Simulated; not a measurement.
# Simulated STM of Au(311)

Wanted: filled- and empty-state images of Au(311).

Program: an electronic-structure code. Level of theory: plane-wave DFT, PBE, built-in PAW, in the first sound run; inputs show where later runs differ. Results are calculated unless marked as measured.

This is a report of a sequence of runs, with most program output left out.

### 1. Starting point

The cell holds 8 atoms: 8 Au. Its edges and angles: a = 2.885 Å, b = 4.997 Å, c = 25.611 Å, α = 90.0°, β = 90.0°, γ = 106.8°. Vacuum lies along c.

### 2. Relaxation

The structure is relaxed first, because levels and dipoles at a surface follow the positions of the outer atoms.

input.yaml reads:

```yaml
crystal:
  lattice:
    - [2.88499567, 0.0, 0.0]
    - [-1.44249783, 4.78422408, 0.0]
    - [0.0, 0.0, 25.6111640011]
  atoms:
    - { symbol: Au, position: [0.81818182, 0.63636364, 0.3318865163] }
    - { symbol: Au, position: [0.09090909, 0.18181818, 0.3799189402] }
    - { symbol: Au, position: [0.36363636, 0.72727273, 0.4279513641] }
    - { symbol: Au, position: [0.63636364, 0.27272727, 0.475983788] }
    - { symbol: Au, position: [0.90909091, 0.81818182, 0.524016212] }
    - { symbol: Au, position: [0.18181818, 0.36363636, 0.5720486359] }
    - { symbol: Au, position: [0.45454545, 0.90909091, 0.6200810598] }
    - { symbol: Au, position: [0.72727273, 0.45454545, 0.6681134837] }
kpoints:
  mp_grid: { grid: [10, 6, 1] }
hamiltonian:
  xc: pbe
scf:
  occupations: { method: fermi_dirac, width: 0.1 }
  convergence: { dr2_threshold: 1.0e-08 }
efield:
  axis: 3
  dipole_correction: true
  ramp_position: 0.97
  ramp_width: 0.06
relax:
  f_tol: 0.015
  max_steps: 90
  constraints: [{ sites: [0, 1] }]
output:
  write_potential: true
  write_density: true
  volumetric_format: npy
```

Launch:

```
$ dft run input.yaml --threads 4 --pin off --max-ram 6144MiB --backend cpu --events-out ev --progress --plain --runs-dir out
```

Run time: 2.5 min. Hardware: 4 threads of Arm Neoverse V1, shared host; peak memory 1.3 GiB; 10 min of CPU time.

The steps of the relaxation:

| step | energy less that of the first step (eV) | largest force component (eV/Å) |
| --- | --- | --- |
| 1 | 0.0000 | 0.6905 |
| 2 | -0.0980 | 0.1652 |
| 3 | -0.1445 | 0.0939 |
| 4 | -0.1468 | 0.0278 |
| 5 | -0.1470 | 0.0062 |

The atoms that moved most (Å):

| atom | dx | dy | dz | length |
| --- | --- | --- | --- | --- |
| Au7 | -0.004 | -0.006 | 0.425 | 0.425 |
| Au8 | -0.007 | -0.010 | 0.267 | 0.267 |
| Au6 | -0.003 | -0.071 | 0.249 | 0.259 |
| Au5 | -0.002 | -0.044 | 0.200 | 0.205 |
| Au4 | -0.003 | -0.004 | 0.154 | 0.155 |
| Au3 | -0.003 | 0.022 | 0.071 | 0.074 |

Numbers from this step:

```
energy at zero smearing   : -105193.0764 eV
work function, upper face : 4.990 eV
dipole along the normal   : 3.19e-4 e·Å
```

The relaxation took 5 steps and lowered the energy by 0.15 eV; the largest force on the free atoms ends at 0.0062 eV/Å.

The work function of the upper face is 4.99 eV.

### 3. Band densities for the images

This step: plane-wave DFT, PBE, built-in PAW; Tersoff-Hamann images.

In the Tersoff-Hamann model the current follows the density of the states between the Fermi level and the bias, at the tip's place. That density is a faint tail, so the mesh is dense, empty bands are added and converged tightly, and narrow windows give the spectrum.

input.yaml reads:

```yaml
crystal:
  lattice:
    - [2.88499567, -1.5e-09, 0.0]
    - [-1.4424978325, 4.7842240808, 0.0]
    - [0.0, 0.0, 25.6111640011]
  atoms:
    - { symbol: Au, position: [0.81818182, 0.63636364, 0.3318865163] }
    - { symbol: Au, position: [0.09090909, 0.18181818, 0.3799189402] }
    - { symbol: Au, position: [0.3649942345, 0.7319530672, 0.43071471] }
    - { symbol: Au, position: [0.6349783529, 0.2719476705, 0.4820146253] }
    - { symbol: Au, position: [0.9037976347, 0.8089101665, 0.5318309423] }
    - { symbol: Au, position: [0.1734290693, 0.3487920279, 0.5817850625] }
    - { symbol: Au, position: [0.4525769976, 0.9078884943, 0.6366577085] }
    - { symbol: Au, position: [0.7238676442, 0.4523976788, 0.6785344672] }
kpoints:
  mp_grid: { grid: [22, 12, 1] }
hamiltonian:
  xc: pbe
scf:
  occupations: { method: fermi_dirac, width: 0.05 }
  convergence: { dr2_threshold: 1.0e-09 }
  n_extra_bands: 18
efield:
  axis: 3
  dipole_correction: true
  ramp_position: 0.97
  ramp_width: 0.06
output:
  band_densities:
    - { e_range: [-0.3, 0] }
    - { e_range: [-1.0, 0] }
    - { e_range: [-2.0, 0] }
    - { e_range: [0, 0.3] }
    - { e_range: [0, 1.0] }
    - { e_range: [0, 2.0] }
    - { e_range: [-2.0, -1.8] }
    - { e_range: [-1.8, -1.6] }
    - { e_range: [-1.6, -1.4] }
    - { e_range: [-1.4, -1.2] }
    - { e_range: [-1.2, -1.0] }
    - { e_range: [-1.0, -0.8] }
    - { e_range: [-0.8, -0.6] }
    - { e_range: [-0.6, -0.4] }
    - { e_range: [-0.4, -0.2] }
    - { e_range: [-0.2, 0.0] }
    - { e_range: [0.0, 0.2] }
    - { e_range: [0.2, 0.4] }
    - { e_range: [0.4, 0.6] }
    - { e_range: [0.6, 0.8] }
    - { e_range: [0.8, 1.0] }
    - { e_range: [1.0, 1.2] }
    - { e_range: [1.2, 1.4] }
    - { e_range: [1.4, 1.6] }
    - { e_range: [1.6, 1.8] }
    - { e_range: [1.8, 2.0] }
  band_residual_tolerance: 0.0001
  dos: { projected: true, e_range: [-5, 4] }
  write_potential: true
  write_density: true
  volumetric_format: npy
```

It took 3.6 min on 4 threads; peak memory 4.1 GiB.

Numbers from this step:

```yaml
energy_at_zero_smearing: -105193.0937 eV
work_function_upper_face: 5.007 eV
dipole_along_the_normal: 1.52e-4 e·Å
decay_constant_at_minus_0p3_v: 1.285 Å⁻¹
decay_constant_at_minus_1_v: 1.290 Å⁻¹
decay_constant_at_minus_2_v: 1.321 Å⁻¹
decay_constant_at_plus_0p3_v: 1.180 Å⁻¹
decay_constant_at_plus_1_v: 1.112 Å⁻¹
decay_constant_at_plus_2_v: 1.092 Å⁻¹
```

Tip height over the top atom over a1 and a2. Constant current at the density 2.827e-04 e/Å^3, sample bias +1 V.

Values in Å, 12 rows by 16 columns, each cell a mean:
```
2.64 2.64 2.64 2.64 2.64 2.64 2.64 2.64 2.64 2.64 2.64 2.64 2.64 2.65 2.65 2.65
2.77 2.76 2.75 2.75 2.74 2.74 2.73 2.73 2.74 2.74 2.75 2.75 2.76 2.76 2.77 2.77
2.94 2.93 2.92 2.91 2.90 2.90 2.89 2.90 2.90 2.91 2.92 2.93 2.94 2.94 2.95 2.94
3.05 3.04 3.03 3.02 3.01 3.01 3.01 3.02 3.03 3.04 3.05 3.06 3.06 3.07 3.07 3.06
3.15 3.14 3.13 3.12 3.11 3.11 3.12 3.13 3.14 3.15 3.16 3.17 3.17 3.17 3.17 3.16
3.19 3.18 3.17 3.16 3.16 3.16 3.17 3.17 3.19 3.20 3.21 3.21 3.21 3.21 3.21 3.20
3.18 3.17 3.16 3.15 3.16 3.16 3.17 3.18 3.19 3.20 3.21 3.21 3.21 3.21 3.20 3.19
3.13 3.12 3.11 3.11 3.11 3.12 3.13 3.15 3.16 3.16 3.17 3.17 3.17 3.16 3.15 3.14
3.01 3.00 3.00 3.00 3.01 3.02 3.04 3.05 3.06 3.06 3.06 3.06 3.06 3.05 3.03 3.02
2.88 2.88 2.88 2.88 2.90 2.91 2.92 2.93 2.94 2.94 2.94 2.94 2.93 2.92 2.90 2.89
2.71 2.71 2.71 2.72 2.73 2.74 2.75 2.76 2.76 2.76 2.76 2.75 2.74 2.73 2.72 2.71
2.61 2.62 2.62 2.63 2.63 2.64 2.65 2.65 2.65 2.65 2.65 2.64 2.64 2.63 2.62 2.62
```
Columns: a1 from 0 to 0.95; rows upwards: a2 from 0 to 0.944.

Tip height over the top atom over a1 and a2. Constant current at the density 2.463e-05 e/Å^3, sample bias +2 V.

Values in Å, 12 rows by 16 columns, each cell a mean:
```
4.28 4.28 4.28 4.28 4.28 4.28 4.28 4.28 4.28 4.28 4.28 4.28 4.28 4.28 4.28 4.28
4.33 4.32 4.32 4.32 4.32 4.32 4.32 4.32 4.32 4.32 4.32 4.32 4.33 4.33 4.33 4.33
4.43 4.43 4.43 4.42 4.42 4.42 4.42 4.42 4.42 4.42 4.43 4.43 4.43 4.43 4.43 4.43
4.51 4.51 4.51 4.51 4.50 4.50 4.50 4.50 4.51 4.51 4.51 4.51 4.52 4.52 4.52 4.52
4.59 4.59 4.59 4.59 4.59 4.58 4.59 4.59 4.59 4.59 4.60 4.60 4.60 4.60 4.60 4.60
4.63 4.63 4.63 4.62 4.62 4.62 4.62 4.63 4.63 4.63 4.63 4.64 4.64 4.64 4.63 4.63
4.64 4.64 4.63 4.63 4.63 4.63 4.64 4.64 4.64 4.64 4.65 4.65 4.65 4.65 4.64 4.64
4.61 4.61 4.61 4.61 4.61 4.61 4.62 4.62 4.62 4.62 4.63 4.63 4.62 4.62 4.62 4.62
4.55 4.55 4.55 4.55 4.55 4.55 4.56 4.56 4.56 4.56 4.56 4.56 4.56 4.56 4.56 4.55
4.47 4.47 4.47 4.47 4.48 4.48 4.48 4.48 4.49 4.49 4.49 4.49 4.48 4.48 4.48 4.48
4.37 4.37 4.37 4.37 4.37 4.37 4.38 4.38 4.38 4.38 4.38 4.38 4.37 4.37 4.37 4.37
4.30 4.30 4.30 4.30 4.30 4.30 4.30 4.30 4.30 4.30 4.30 4.30 4.30 4.30 4.30 4.30
```
Columns: a1 from 0 to 0.95; rows upwards: a2 from 0 to 0.944.

Tip height over the top atom over a1 and a2. Constant current at the density 2.024e-06 e/Å^3, sample bias -1 V.

Values in Å, 12 rows by 16 columns, each cell a mean:
```
4.33 4.33 4.33 4.33 4.33 4.33 4.33 4.33 4.33 4.33 4.33 4.33 4.33 4.33 4.33 4.33
4.38 4.38 4.38 4.38 4.38 4.38 4.38 4.38 4.38 4.38 4.38 4.38 4.38 4.38 4.39 4.39
4.47 4.47 4.46 4.46 4.46 4.46 4.46 4.46 4.46 4.46 4.46 4.47 4.47 4.47 4.47 4.47
4.53 4.53 4.53 4.52 4.52 4.52 4.52 4.52 4.53 4.53 4.53 4.53 4.54 4.54 4.54 4.54
4.59 4.59 4.58 4.58 4.58 4.58 4.58 4.58 4.59 4.59 4.59 4.59 4.60 4.60 4.60 4.59
4.61 4.61 4.61 4.60 4.60 4.60 4.60 4.61 4.61 4.62 4.62 4.62 4.62 4.62 4.62 4.62
4.61 4.60 4.60 4.60 4.60 4.60 4.61 4.61 4.61 4.62 4.62 4.62 4.62 4.62 4.61 4.61
4.58 4.58 4.58 4.57 4.58 4.58 4.58 4.59 4.59 4.59 4.59 4.59 4.59 4.59 4.59 4.58
4.52 4.52 4.52 4.52 4.52 4.52 4.53 4.53 4.53 4.53 4.53 4.53 4.53 4.53 4.53 4.52
4.45 4.45 4.45 4.45 4.46 4.46 4.46 4.47 4.47 4.47 4.47 4.47 4.47 4.46 4.46 4.46
4.37 4.37 4.37 4.37 4.38 4.38 4.38 4.38 4.38 4.38 4.38 4.38 4.38 4.38 4.37 4.37
4.33 4.33 4.33 4.33 4.33 4.33 4.33 4.34 4.34 4.34 4.33 4.33 4.33 4.33 4.33 4.33
```
Columns: a1 from 0 to 0.95; rows upwards: a2 from 0 to 0.944.

Tip height over the top atom over a1 and a2. Constant current at the density 1.983e-04 e/Å^3, sample bias -2 V.

Ten even steps from '_' (2.62 Å) to '@' (3.22 Å):
```
________________________________________
..........__________________............
--::::::::::::::....::::::::::::::------
========----------------================
****++++++++++++++++++++++**************
######****************##################
%%%%%%################%%%%%%%%%%%%%%%%%%
@@%%%%%%%%%%%%%%%%%%%%@@@@@@@@@@@@@@@@@@
@@@@%%%%%%%%%%%%%%@@@@@@@@@@@@@@@@@@@@@@
@@@@%%%%%%%%%%%%@@@@@@@@@@@@@@@@@@@@@@@@
%%%%%%%%%%%%%%%%%%@@@@@@@@@@@@@@@@@@@@@@
%%############%%%%%%%%%%%%@@@@%%%%%%%%%%
************############%%%%############
++++++++++++++**********************++++
==----============++++++++++++==========
::::::::::::::------------------::::::::
______................................__
________________________________________
```
Columns: a1 from 0 to 0.95; rows upwards: a2 from 0 to 0.944.

Density over a1 and a2. Constant height 4.5 Å over the top atom, sample bias -2 V.

Values in units of 1e-6 e/Å³, 12 rows by 16 columns, each cell a mean:
```
2.5 2.5 2.5 2.5 2.5 2.5 2.5 2.5 2.5 2.5 2.5 2.5 2.5 2.5 2.5 2.5
2.8 2.8 2.8 2.8 2.8 2.8 2.8 2.8 2.8 2.8 2.8 2.8 2.8 2.8 2.8 2.8
3.5 3.5 3.5 3.4 3.4 3.4 3.4 3.4 3.4 3.4 3.5 3.5 3.5 3.5 3.5 3.5
4.2 4.1 4.1 4.0 4.0 4.0 4.0 4.0 4.0 4.1 4.1 4.2 4.2 4.2 4.2 4.2
4.9 4.8 4.7 4.7 4.7 4.7 4.7 4.7 4.8 4.9 4.9 5.0 5.0 5.0 5.0 4.9
5.2 5.1 5.1 5.0 5.0 5.0 5.1 5.1 5.2 5.3 5.3 5.3 5.4 5.3 5.3 5.3
5.1 5.1 5.0 5.0 5.0 5.1 5.1 5.2 5.3 5.3 5.3 5.4 5.4 5.3 5.3 5.2
4.8 4.7 4.7 4.7 4.7 4.8 4.8 4.9 4.9 5.0 5.0 5.0 5.0 5.0 4.9 4.8
4.1 4.0 4.0 4.0 4.1 4.1 4.1 4.2 4.2 4.2 4.3 4.2 4.2 4.2 4.1 4.1
3.4 3.4 3.4 3.4 3.5 3.5 3.5 3.5 3.6 3.6 3.6 3.6 3.5 3.5 3.5 3.5
2.8 2.8 2.8 2.8 2.8 2.8 2.9 2.9 2.9 2.9 2.9 2.9 2.8 2.8 2.8 2.8
2.5 2.5 2.5 2.5 2.5 2.5 2.5 2.5 2.5 2.5 2.5 2.5 2.5 2.5 2.5 2.5
```
Columns: a1 from 0 to 0.95; rows upwards: a2 from 0 to 0.944.

The local density of states 4 A over the top atom by energy, zero at the Fermi level; values in e/(Å³ eV):

| energy (eV) | mean over the cell | over Au (atom 8) |
| --- | --- | --- |
| -1.90 | 7.5e-6 | 1.4e-5 |
| -1.70 | 3.9e-6 | 6.2e-6 |
| -1.50 | 2.6e-6 | 4.1e-6 |
| -1.30 | 1.3e-5 | 1.9e-5 |
| -1.10 | 8.0e-6 | 1.2e-5 |
| -0.90 | 9.2e-6 | 1.4e-5 |
| -0.70 | 6.6e-6 | 1.0e-5 |
| -0.50 | 5.2e-6 | 7.9e-6 |
| -0.30 | 8.1e-6 | 1.2e-5 |
| -0.10 | 8.1e-6 | 1.2e-5 |
| 0.10 | 1.3e-5 | 1.8e-5 |
| 0.30 | 2.4e-5 | 3.4e-5 |
| 0.50 | 5.0e-5 | 7.0e-5 |
| 0.70 | 3.0e-5 | 4.2e-5 |
| 0.90 | 4.0e-5 | 5.7e-5 |
| 1.10 | 3.2e-5 | 4.4e-5 |
| 1.30 | 4.7e-5 | 7.4e-5 |
| 1.50 | 4.5e-5 | 7.2e-5 |
| 1.70 | 4.2e-5 | 6.9e-5 |
| 1.90 | 4.7e-5 | 7.5e-5 |

States from 0 to 0.3 eV. Planar mean of the window's density against height over the top atom:

| height over the top atom (Å) | planar mean of the window's density (e/Å³) |
| --- | --- |
| 1.50 | 0.00105 |
| 1.75 | 6.4e-4 |
| 2.00 | 3.8e-4 |
| 2.25 | 2.2e-4 |
| 2.50 | 1.3e-4 |
| 2.75 | 7.2e-5 |
| 3.00 | 4.1e-5 |
| 3.25 | 2.3e-5 |
| 3.50 | 1.3e-5 |
| 3.75 | 7.1e-6 |
| 4.00 | 3.9e-6 |
| 4.25 | 2.2e-6 |
| 4.50 | 1.2e-6 |
| 4.75 | 6.6e-7 |
| 5.00 | 3.6e-7 |
| 5.25 | 2.0e-7 |
| 5.50 | 1.1e-7 |
| 5.75 | 6.2e-8 |
| 6.00 | 3.5e-8 |
| 6.25 | 1.9e-8 |
| 6.50 | 1.1e-8 |
| 6.75 | 6.1e-9 |

Projected DOS per atom over height of the atomic layer and energy from the Fermi level. Layers: Au Au Au Au Au Au Au Au from below.

Ten even steps from '_' (0.11 states/eV) to '@' (3.57 states/eV), each cell a mean:
```
________________
________________
________________
________________
________________
________________
________________
________________
________________
________________
________________
________________
________________
--::........----
@@************%%
@@##==++++==##@@
%%++++++++++**##
%%**++==++++****
##++==++++==**##
##****##********
**##******++**++
--**++********++
```
Columns: height of the atomic layer (Å) from 8.5 to 17.4 (not evenly spaced); rows upwards: energy from the Fermi level (eV) from -4.97 to 3.92.

Band density in the ca plane at fractional y = 0.182, with atoms of Au within 0.2 Å of it.

Values in units of 1e-2 Å⁻³, 5 rows by 16 columns, each cell a mean:
```
0.0 0.1 0.4 1.0 0.3 0.4 0.4 0.2 0.4 0.3 0.2 0.2 0.1 0.0 0.0 0.0
0.0 0.1 0.2 0.3 0.2 0.8 1.0 0.2 0.2 0.3 0.3 0.3 0.1 0.0 0.0 0.0
0.0 0.1 0.3 0.4 0.2 0.6 0.9 0.2 0.2 0.3 0.3 0.3 0.1 0.0 0.0 0.0
0.0 0.1 0.4 1.3 0.3 0.3 0.4 0.2 0.4 0.3 0.2 0.2 0.1 0.0 0.0 0.0
0.0 0.1 0.4 2.0 0.3 0.2 0.2 0.3 0.6 0.4 0.2 0.2 0.1 0.0 0.0 0.0
```
Columns run along c (16.0 Å, from fractional 0.25 to 0.87 of the cell), rows up along a (2.9 Å). Atoms in or near the plane, at fractional coordinates: Au at (0.38, 0.09).

(Part 1 of 2 ends here.)

[Logs are printed without paths, hosts, clocks, repeated set-up lines and the standing remarks that a program may print on its own settings, such as how far it seeks lower states.]

[Hosts, paths, dates, database ids (printed as entryN), source tags and the programs' standing remarks are cut or masked in the printed files.]
